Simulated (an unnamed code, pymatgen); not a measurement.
# Powder patterns of PIr with pymatgen

Aim: the powder lines of PIr, from the structure by a short script. The structure is made up (other elements in a known structure type) and was relaxed with DFT (PBE) in that symmetry; it need not be stable.

Library: pymatgen 2026.9.24; kinematic powder neutron diffraction, constant wavelength, bound coherent scattering lengths of natural elements, Lorentz factor 1/(sin² θ cos θ), nuclear scattering alone.

## Run 1: neutrons of λ = 1.225 Å (absorption by Ir left out)

Contents of POSCAR:

```
sample
1.0
    2.8922181300     0.0000000000     0.0000000000
    0.0000000000     2.8922181300     0.0000000000
    0.0000000000     0.0000000000     3.2765647500
Ir P
1 1
Direct
0.00000000 0.00000000 0.00000000
0.50000000 0.50000000 0.50000000
```

File run.py:

```python
from pymatgen.analysis.diffraction.neutron import NDCalculator
from pymatgen.core import Structure

s = Structure.from_file("POSCAR")
print(s.composition.formula, "|", len(s), "sites | density %.3f g/cm^3" % s.density)
calc = NDCalculator(wavelength=1.225)
pat = calc.get_pattern(s, two_theta_range=(10, 80))
from math import pi
print("  2theta        Q        d        I  hkl")
for tt, d, i, hkls in zip(pat.x, pat.d_hkls, pat.y, pat.hkls):
    if i >= 0.5:
        print(f"{tt:8.3f} {2 * pi / d:8.4f} {d:8.4f} {i:8.2f}  " + " ".join("(" + " ".join(map(str, h["hkl"])) + ")x%d" % h["multiplicity"] for h in hkls))
```

```console
$ python run.py
```

```text
P1 Ir1 | 2 sites | density 13.522 g/cm^3
  2theta        Q        d        I  hkl
  21.548   1.9176   3.2766     6.74  (0 0 1)x2
  24.453   2.1724   2.8922    10.56  (1 0 0)x4
  32.816   2.8977   2.1683   100.00  (1 0 1)x8
  34.855   3.0723   2.0451    44.72  (1 1 0)x4
  41.347   3.6216   1.7349     7.94  (1 1 1)x8
  43.909   3.8352   1.6383    14.76  (0 0 2)x2
  50.118   4.3449   1.4461    23.55  (2 0 0)x4
  50.895   4.4078   1.4255     5.55  (1 0 2)x8
  55.158   4.7492   1.3230     4.87  (2 0 1)x8
  56.529   4.8577   1.2934     4.69  (2 1 0)x8
  57.245   4.9141   1.2786    38.00  (1 1 2)x8
  61.208   5.2225   1.2031    68.62  (2 1 1)x16
  68.222   5.7528   1.0922     0.89  (0 0 3)x2
  68.798   5.7954   1.0842    29.06  (2 0 2)x8
  73.595   6.1446   1.0226    13.32  (2 2 0)x4
  73.662   6.1494   1.0218    26.61  (1 0 3)x8
  74.219   6.1892   1.0152     6.38  (2 1 2)x16
  77.729   6.4369   0.9761     3.02  (2 2 1)x8
  78.888   6.5173   0.9641     1.48  (3 0 0)x4
  78.953   6.5218   0.9634     2.97  (1 1 3)x8
```

It took 1.6 s on 4 threads of Arm Neoverse V2, with other jobs on the host, peak memory 0.17 GiB.

20 lines are printed; the strongest is 101 at 32.82° (d = 2.168 Å).

**Reading.** The cell of run 1 is tetragonal, P4/mmm. In the true structure no condition holds for general hkl: the lattice is primitive. The space group sets no further condition on zones or rows. Absences alone leave P4, P-4, P4/m, P422, P4mm, P-42m, P-4m2 and P4/mmm; intensities must choose among them.

[Logs are printed without paths, hosts, clocks, repeated set-up lines and the standing remarks that a program may print on its own settings, such as how far it seeks lower states.]

[A formula made up here can match a known compound.]
